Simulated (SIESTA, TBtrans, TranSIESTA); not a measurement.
**Transport through K chain with one C atom in line**

Wanted: T(E) and the current-voltage curve of K chain with one C atom in line. The current runs along the third cell vector; the first and last atoms are layers of the leads.

Method: LDA, numerical atomic orbitals (DZP), PseudoDojo norm-conserving files converted to PSML; Green functions with half-infinite leads, in the first sound run; inputs show where later runs differ, in SIESTA 5.4.2, TranSIESTA 5.4.2 and TBtrans 5.4.2.

## Step 1: Starting point

The cell holds 9 atoms: 8 K and 1 C. Its edges and angles: a = 9.000 Å, b = 9.000 Å, c = 33.769 Å, α = 90.0°, β = 90.0°, γ = 90.0°. Regions: left electrode layer, 2 atoms (2 K); scattering region, 5 atoms (4 K and 1 C); right electrode layer, 2 atoms (2 K). Vacuum lies along a and b. The structure's axis is c.

Structure file:

```xyz
9
Lattice="9.0000 0.0000 0.0000 0.0000 9.0000 0.0000 0.0000 0.0000 33.7686" Properties=species:S:1:pos:R:3
K     4.5000    4.5000    2.0500
K     4.5000    4.5000    6.1500
K     4.5000    4.5000   10.2500
K     4.5000    4.5000   14.3500
C     4.5000    4.5000   16.8843
K     4.5000    4.5000   19.4186
K     4.5000    4.5000   23.5186
K     4.5000    4.5000   27.6186
K     4.5000    4.5000   31.7186
```

## Step 2: The electrode

The half-infinite leads enter through self-energies, which come from the Hamiltonian of one bulk principal layer. This run also gives the lead's Fermi level, to which the junction is matched.

Contents of ELEC.fdf:

```
SystemLabel ELEC
NumberOfAtoms 2
NumberOfSpecies 2
%block ChemicalSpeciesLabel
  1 19 K
  2 6 C
%endblock ChemicalSpeciesLabel
LatticeConstant 1.0 Ang
%block LatticeVectors
  9.000000 0.000000 0.000000
  0.000000 9.000000 0.000000
  0.000000 0.000000 8.200000
%endblock LatticeVectors
AtomicCoordinatesFormat Ang
%block AtomicCoordinatesAndAtomicSpecies
  4.500000 4.500000 2.050000 1
  4.500000 4.500000 6.150000 1
%endblock AtomicCoordinatesAndAtomicSpecies
XC.Functional LDA
XC.Authors PW92
PAO.BasisSize DZP
PAO.EnergyShift 0.01 Ry
PAO.SplitNorm 0.15
Mesh.Cutoff 300 Ry
ElectronicTemperature 300 K
Spin non-polarized
MaxSCFIterations 200
SCF.MustConverge true
SCF.DM.Tolerance 0.0001
SCF.H.Tolerance 0.001 eV
SCF.Mixer.Method Pulay
SCF.Mixer.Weight 0.1
SCF.Mixer.History 10
WriteMullikenPop 1
%block kgrid.MonkhorstPack
  1 0 0 0.0
  0 1 0 0.0
  0 0 38 0.0
%endblock kgrid.MonkhorstPack
Diag.ParallelOverK true
TS.HS.Save true
```

The run is started by

```console
> OMP_NUM_THREADS=1 mpirun -n 2 siesta ELEC.fdf > main.lead.out
```

The log of the run:

```text
[set-up: chosen lines alone; mixer, timer, moment and ruler lines and repeats of a warning are left out throughout]
                           *  WELCOME TO SIESTA  *
reinit: Reading from file ELEC.fdf
reinit: System Label: ELEC
Semicore shell(s) with  8 electrons included in the valence for K
%block PAO.Basis                 # Define Basis set
# WARNING: This information might be incomplete!
K                     4                    # Species label, number of l-shells
 n=3   0   1                         # n, l, Nzeta
   3.490
   1.000
 n=4   0   2                         # n, l, Nzeta
   9.873      7.610
   1.000      1.000
 n=3   1   1                         # n, l, Nzeta
   4.081
   1.000
 n=4   1   1                         # n, l, Nzeta
   9.873
   1.000
C                     2                    # Species label, number of l-shells
 n=2   0   2                         # n, l, Nzeta
   4.511      3.076
   1.000      1.000
 n=2   1   2 P   1                   # n, l, Nzeta, Polarization, NzetaPol
   5.414      3.684
   1.000      1.000
%endblock PAO.Basis
siesta: System type = bulk
initatomlists: Number of atoms, orbitals, and projectors:      2    18    36
redata: Spin configuration                          = none
redata: Mesh Cutoff                                 =   300.0000 Ry
redata: Max. number of SCF Iter                     =      200
Total number of electrons:    18.000000
siesta: k-grid: Number of k-points = 20
Attempting to read DM from file... Failed...
InitMesh: MESH = 96 x 96 x 90 = 829440
InitMesh: Mesh cutoff (required, used) =   300.000   314.456 Ry
[...]
iscf     Eharris(eV)        E_KS(eV)     FreeEng(eV)     dDmax    Ef(eV) dHmax(eV)
   scf:    1    -1626.772840    -1625.577251    -1625.580702  0.753532 -2.253045  1.763139
   scf:    2    -1625.606254    -1625.591861    -1625.595315  0.012120 -2.273415  1.531267
   scf:    3    -1625.672470    -1625.636202    -1625.639674  0.075385 -2.403975  0.036271
   scf:    4    -1625.635572    -1625.635968    -1625.639443  0.009457 -2.399470  0.158788
   scf:    5    -1625.636622    -1625.636328    -1625.639802  0.007534 -2.377367  0.003350
   scf:    6    -1625.636328    -1625.636328    -1625.639802  0.000206 -2.376667  0.001900
mix: Pulay -- inversion failed, > SVD [rank/size] 3 / 5
   scf:    7    -1625.636328    -1625.636328    -1625.639802  0.000088 -2.376944  0.000030
SCF Convergence by DM+H criterion
max |DM_out - DM_in|         :     0.0000884192
max |H_out - H_in|      (eV) :     0.0000302064
SCF cycle converged after 7 iterations
[...]
siesta: E_KS(eV) =            -1625.6363
[...]
Max    0.000000    constrained
[...]
siesta: Final energy (eV):
siesta:  Band Struct. =    -361.879181
siesta:       Kinetic =     557.408982
siesta:       Hartree =     897.727166
siesta:         Edftu =       0.000000
siesta:       Eso     =       0.000000
siesta:    Ext. field =       0.000000
siesta:         Exch. =    -299.598934
siesta:         Corr. =     -35.170710
siesta:     Bulk bias =       0.000000
siesta:   Exch.-corr. =    -334.769644
siesta:  Ion-electron =   -2399.680153
siesta:       Ion-ion =    -346.322679
siesta:       Ekinion =       0.000000
siesta: D3 dispersion =       0.000000
siesta:         Total =   -1625.636328
siesta:         Fermi =      -2.376944
[...]
WARNING: BASIS_ENTHALPY and BASIS_HARRIS_ENTHALPY files are deprecated. They will be removed in future releases.
[...]
Mulliken Atomic Populations:
Atom #   charge [q] valence [e]  Species
     1     0.000000    9.000000  K
     2    -0.000000    9.000000  K
--------------------
 Total     0.000000
[...]
Job completed
Job completed
```

It took 5.9 s on 2 MPI ranks of Arm Neoverse N1, shared host; peak memory 0.46 GiB.

This step gave:

- free energy: -1625.6398 eV
- Fermi energy: -2.377 eV
- orbitals: 18
- largest coupling past the next principal layer: 0 eV

SIESTA lists orbital radii in bohr. The longest on the lead's atoms, 9.87 bohr, is 5.22 Å, so two such orbitals overlap up to 10.45 Å; the nearest atoms of layers two apart are 12.30 Å apart. The projectors of the pseudopotentials let the Hamiltonian reach a little farther than the overlap.

The open system couples each principal layer to its neighbours alone. The stored Hamiltonian has no element past the next layer.

## Step 3: The junction at zero bias

This step: LDA, numerical atomic orbitals (DZP), PseudoDojo norm-conserving files converted to PSML; open system by non-equilibrium Green functions (TranSIESTA 5.4.2).

The scattering region is made self-consistent with the leads attached; the density comes from a contour in the complex plane, and the charge is free to flow in or out.

Contents of DEV.fdf:

```
SystemLabel DEV
NumberOfAtoms 9
NumberOfSpecies 2
%block ChemicalSpeciesLabel
  1 19 K
  2 6 C
%endblock ChemicalSpeciesLabel
LatticeConstant 1.0 Ang
%block LatticeVectors
  9.000000 0.000000 0.000000
  0.000000 9.000000 0.000000
  0.000000 0.000000 33.768600
%endblock LatticeVectors
AtomicCoordinatesFormat Ang
%block AtomicCoordinatesAndAtomicSpecies
  4.500000 4.500000 2.050000 1
  4.500000 4.500000 6.150000 1
  4.500000 4.500000 10.250000 1
  4.500000 4.500000 14.350000 1
  4.500000 4.500000 16.884300 2
  4.500000 4.500000 19.418600 1
  4.500000 4.500000 23.518600 1
  4.500000 4.500000 27.618600 1
  4.500000 4.500000 31.718600 1
%endblock AtomicCoordinatesAndAtomicSpecies
XC.Functional LDA
XC.Authors PW92
PAO.BasisSize DZP
PAO.EnergyShift 0.01 Ry
PAO.SplitNorm 0.15
Mesh.Cutoff 300 Ry
ElectronicTemperature 300 K
Spin non-polarized
MaxSCFIterations 200
SCF.MustConverge true
SCF.DM.Tolerance 0.002
SCF.H.Tolerance 0.03 eV
TS.SCF.DM.Tolerance 0.0001
TS.SCF.H.Tolerance 2.205e-04 Ry
SCF.Mixer.Method Pulay
SCF.Mixer.Weight 0.1
SCF.Mixer.History 10
WriteMullikenPop 1
%block kgrid.MonkhorstPack
  1 0 0 0.0
  0 1 0 0.0
  0 0 5 0.0
%endblock kgrid.MonkhorstPack
%block TS.Elecs
  Left
  Right
%endblock TS.Elecs
%block TS.Elec.Left
  HS ELEC.TSHS
  chemical-potential Left
  semi-inf-direction -A3
  electrode-position 1
  bulk true
  Eta 0.0001 eV
  Out-of-core true
  tbt.Out-of-core false
%endblock TS.Elec.Left
%block TS.Elec.Right
  HS ELEC.TSHS
  chemical-potential Right
  semi-inf-direction +A3
  electrode-position end -1
  bulk true
  Eta 0.0001 eV
  Out-of-core true
  tbt.Out-of-core false
%endblock TS.Elec.Right
%block TS.ChemPots
  Left
  Right
%endblock TS.ChemPots
%block TS.ChemPot.Left
  mu V/2
  contour.eq
    begin
      C-Left
      T-Left
    end
%endblock TS.ChemPot.Left
%block TS.Contour.C-Left
  part circle
  from -60.0 eV + V/2 to -10 kT + V/2
  points 40
  method g-legendre
%endblock TS.Contour.C-Left
%block TS.Contour.T-Left
  part tail
  from prev to inf
  points 10
  method g-fermi
%endblock TS.Contour.T-Left
%block TS.ChemPot.Right
  mu -V/2
  contour.eq
    begin
      C-Right
      T-Right
    end
%endblock TS.ChemPot.Right
%block TS.Contour.C-Right
  part circle
  from -60.0 eV - V/2 to -10 kT - V/2
  points 40
  method g-legendre
%endblock TS.Contour.C-Right
%block TS.Contour.T-Right
  part tail
  from prev to inf
  points 10
  method g-fermi
%endblock TS.Contour.T-Right
TS.Elecs.Neglect.Principal true
TS.Contours.Eq.Pole 2.5 eV
%block TS.Contours.nEq
  neq
%endblock TS.Contours.nEq
%block TS.Contour.nEq.neq
  part line
  from -|V|/2 - 5 kT to |V|/2 + 5 kT
  delta 0.02 eV
  method mid-rule
%endblock TS.Contour.nEq.neq
SaveElectrostaticPotential true
DM.UseSaveDM true
SolutionMethod transiesta
TS.Voltage 0 eV
TS.SCF.dQ.Converge false
TS.Contours.nEq.Eta 0.005 eV
```

The run is started by

```console
> OMP_NUM_THREADS=1 mpirun -n 2 siesta DEV.fdf > main.scf0.out
```

The log of the run:

```text
[set-up: chosen lines alone; mixer, timer, moment and ruler lines and repeats of a warning are left out throughout]
                           *  WELCOME TO SIESTA  *
reinit: Reading from file DEV.fdf
reinit: System Label: DEV
Semicore shell(s) with  8 electrons included in the valence for K
# WARNING: This information might be incomplete!
siesta: System type = bulk
initatomlists: Number of atoms, orbitals, and projectors:      9    85   152
redata: Spin configuration                          = none
redata: Mesh Cutoff                                 =   300.0000 Ry
redata: Max. number of SCF Iter                     =      200
Total number of electrons:    76.000000
siesta: k-grid: Number of k-points = 3
ts: Voltage                                         =    0.0000 Volts
ts: Electronic temperature                          =  300.000000 K
ts: Solution method                                 =    BTD
ts:           >> Electrodes <<
ts: >> Left
ts:   Semi-infinite direction for electrode         = negative wrt. E3
ts:   Chemical shift                                =    0.000000 eV
ts:   Electronic temperature                        =  300.000000 K
ts:   Bulk H, S in electrode region                 =    T
ts: >> Right
ts:   Semi-infinite direction for electrode         = positive wrt. E3
ts:   Chemical shift                                =    0.000000 eV
ts:   Electronic temperature                        =  300.000000 K
ts:   Bulk H, S in electrode region                 =    T
ts:            >> Residual contour <<
ts:    Number of poles                              =   16
ts:          >> Equilibrium contour <<
 Left principal cell is perfect!
 Right principal cell is perfect!
Attempting to read DM, EDM from TSDE file... Failed...
Attempting to read DM from file... Failed...
transiesta: Initialization run using siesta
InitMesh: MESH = 96 x 96 x 360 = 3317760
InitMesh: Mesh cutoff (required, used) =   300.000   314.109 Ry
[...]
iscf     Eharris(eV)        E_KS(eV)     FreeEng(eV)     dDmax    Ef(eV) dHmax(eV)
   scf:    1    -6450.546867    -6590.273698    -6590.283157  1.498163 -2.634981 62.568450
   scf:    2    -6242.364600    -6566.001615    -6566.002051  2.164626 -0.867265 72.266955
   scf:    3    -6449.462655    -6623.317353    -6623.336467  2.343740 -2.531545 42.367450
   scf:    4    -6322.270192    -6579.119409    -6579.119565  2.343904 -1.403974 68.818426
   scf:    5    -6610.259597    -6595.544919    -6595.545413  0.153306 -1.713329 59.381374
   scf:    6    -6555.887457    -6576.378843    -6576.378970  0.280877 -1.608511 72.539445
   scf:    7    -6584.868109    -6580.657496    -6580.657649  0.076752 -1.672706 69.733698
   scf:    8    -6293.846848    -6448.651084    -6448.651246  1.330366 -1.105588107.792820
   scf:    9    -5827.018176    -6489.023133    -6489.024658  1.867294 -3.312654104.419656
   scf:   10    -6306.394078    -6401.993973    -6401.993973  0.931245 -3.983373131.074991
   scf:   11    -6409.239795    -6405.623873    -6405.623873  0.053794 -3.952755129.905268
   scf:   12    -6663.127901    -6550.766613    -6550.766613  2.136270 -3.596205 79.815581
[... 59 further cycles ...]
ts-scf:    8    -8237.634167    -8237.189349    -8237.189349  0.036240 -2.468931  5.150386
ts-q:         D        E1        C1        E2        C2         dQ
ts-q:    39.724    17.711     0.280    17.711     0.280 -0.223E-01
ts-scf:    9    -8239.181389    -8238.400579    -8238.400579  0.156837 -2.468931  0.288563
ts-q:    39.752    17.711     0.280    17.711     0.280  0.533E-02
ts-scf:   10    -8238.533137    -8238.469251    -8238.469251  0.015743 -2.468931  0.184898
ts-q:    39.820    17.711     0.280    17.711     0.280  0.729E-01
ts-scf:   11    -8238.689062    -8238.599915    -8238.599915  0.039252 -2.468931  1.349505
ts-q:    39.817    17.711     0.280    17.711     0.280  0.698E-01
ts-scf:   12    -8238.590589    -8238.594930    -8238.594930  0.001794 -2.468931  1.295180
ts-q:    39.720    17.711     0.280    17.711     0.280 -0.269E-01
ts-scf:   13    -8238.121670    -8238.388169    -8238.388169  0.053590 -2.468931  0.356273
mix: Pulay -- inversion failed, > SVD [rank/size] 5 / 9
ts-q:    39.741    17.711     0.280    17.711     0.280 -0.604E-02
ts-scf:   14    -8238.493287    -8238.441777    -8238.441777  0.011829 -2.468931  0.000990
ts-q:    39.741    17.711     0.280    17.711     0.280 -0.612E-02
ts-scf:   15    -8238.441401    -8238.441590    -8238.441590  0.000131 -2.468931  0.000385
ts-q:    39.741    17.711     0.280    17.711     0.280 -0.603E-02
ts-scf:   16    -8238.442067    -8238.441828    -8238.441828  0.000102 -2.468931  0.001626
ts-q:    39.740    17.711     0.280    17.711     0.280 -0.633E-02
ts-scf:   17    -8238.440284    -8238.441059    -8238.441059  0.000132 -2.468931  0.003947
ts-q:    39.741    17.711     0.280    17.711     0.280 -0.611E-02
ts-scf:   18    -8238.442159    -8238.441607    -8238.441607  0.000185 -2.468931  0.000117
ts-q:    39.741    17.711     0.280    17.711     0.280 -0.614E-02
ts-scf:   19    -8238.441490    -8238.441549    -8238.441549  0.000046 -2.468931  0.000369
SCF Convergence by DM+H criterion
max |DM_out - DM_in|         :     0.0000459945
max |H_out - H_in|      (eV) :     0.0003693721
     Q(TS) - Q(dev)          :    -0.0061375432
SCF cycle converged after 19 iterations
[...]
siesta: E_KS(eV) =            -6658.7670
[...]
Max    0.522290    constrained
[...]
Max    0.522290    constrained
[...]
transiesta: Charge distribution, target =     76.00000
Total charge                  [Q]  :     75.99386
Device                        [D]  :     39.74062
Left                          [E1] :    17.71052
Left                 / device [C1] :     0.27977
Right                         [E2] :    17.71052
Right                / device [C2] :     0.27977
Other                         [O]  :      0.27266
Excess charge                [dQ]  : -6.13754E-03
[...]
siesta: Final energy (eV):
siesta:  Band Struct. =   -1471.457557
siesta:       Kinetic =    2330.730104
siesta:       Hartree =    3795.844945
siesta:         Edftu =       0.000000
siesta:       Eso     =       0.000000
siesta:    Ext. field =       0.000000
siesta:         Exch. =   -1245.109182
siesta:         Corr. =    -147.430727
siesta:     Bulk bias =       0.000000
siesta:   Exch.-corr. =   -1392.539909
siesta:  Ion-electron =  -10075.710054
siesta:       Ion-ion =   -1317.092071
siesta:       Ekinion =       0.000000
siesta: D3 dispersion =       0.000000
siesta:         Total =   -6658.766985
ts:         E-dN  =       0.000000
ts:     Band Stru =    -743.708699
ts:       Kinetic =    1216.062342
ts:      Ion-elec =  -10540.716856
ts:         Total =   -8238.441549
siesta:         Fermi =      -2.468931
siesta: Atomic forces (eV/Ang):
siesta:      1    0.000000    0.000000   -0.025454
siesta:      2   -0.000000   -0.000000    0.008109
siesta:      3   -0.000000    0.000000   -0.019043
siesta:      4   -0.000000   -0.000000   -0.522290
siesta:      5   -0.000000    0.000000    0.000000
siesta:      6    0.000000    0.000000    0.522289
siesta:      7    0.000000   -0.000000    0.019043
siesta:      8   -0.000000    0.000000   -0.008109
siesta:      9   -0.000000    0.000000    0.025454
siesta: ----------------------------------------
siesta:    Tot    0.000000    0.000000    0.000000
[...]
WARNING: BASIS_ENTHALPY and BASIS_HARRIS_ENTHALPY files are deprecated. They will be removed in future releases.
[...]
Mulliken Atomic Populations:
Atom #   charge [q] valence [e]  Species
     1    -0.000289    9.000289  K
     2     0.013553    8.986447  K
     3    -0.028498    9.028498  K
     4     0.240076    8.759924  K
     5    -0.443546    4.443546  C
     6     0.240076    8.759924  K
     7    -0.028498    9.028498  K
     8     0.013553    8.986447  K
     9    -0.000289    9.000289  K
--------------------
 Total     0.006138
dhscf: Vacuum level (max, mean) =    0.289297   -0.032557 eV
[...]
Job completed
Job completed
```

Wall time 2 min (2 MPI ranks); peak memory 0.85 GiB.

Numbers from this step:

```yaml
orbitals: 85
excess_charge_of_the_open_region: -0.00614 e
```

The open region is not held to a fixed charge; it ends 0.0061 electron under neutrality, which is small.

(Continued in part 2 of 5.)

[Logs are printed without paths, hosts, clocks, repeated set-up lines and the standing remarks that a program may print on its own settings, such as how far it seeks lower states.]

[Hosts, paths, dates, database ids (printed as entryN), source tags and the programs' standing remarks are cut or masked in the printed files.]

[The hand estimate by Mott's formula is printed only where it lies within 25 % of the full integral.]
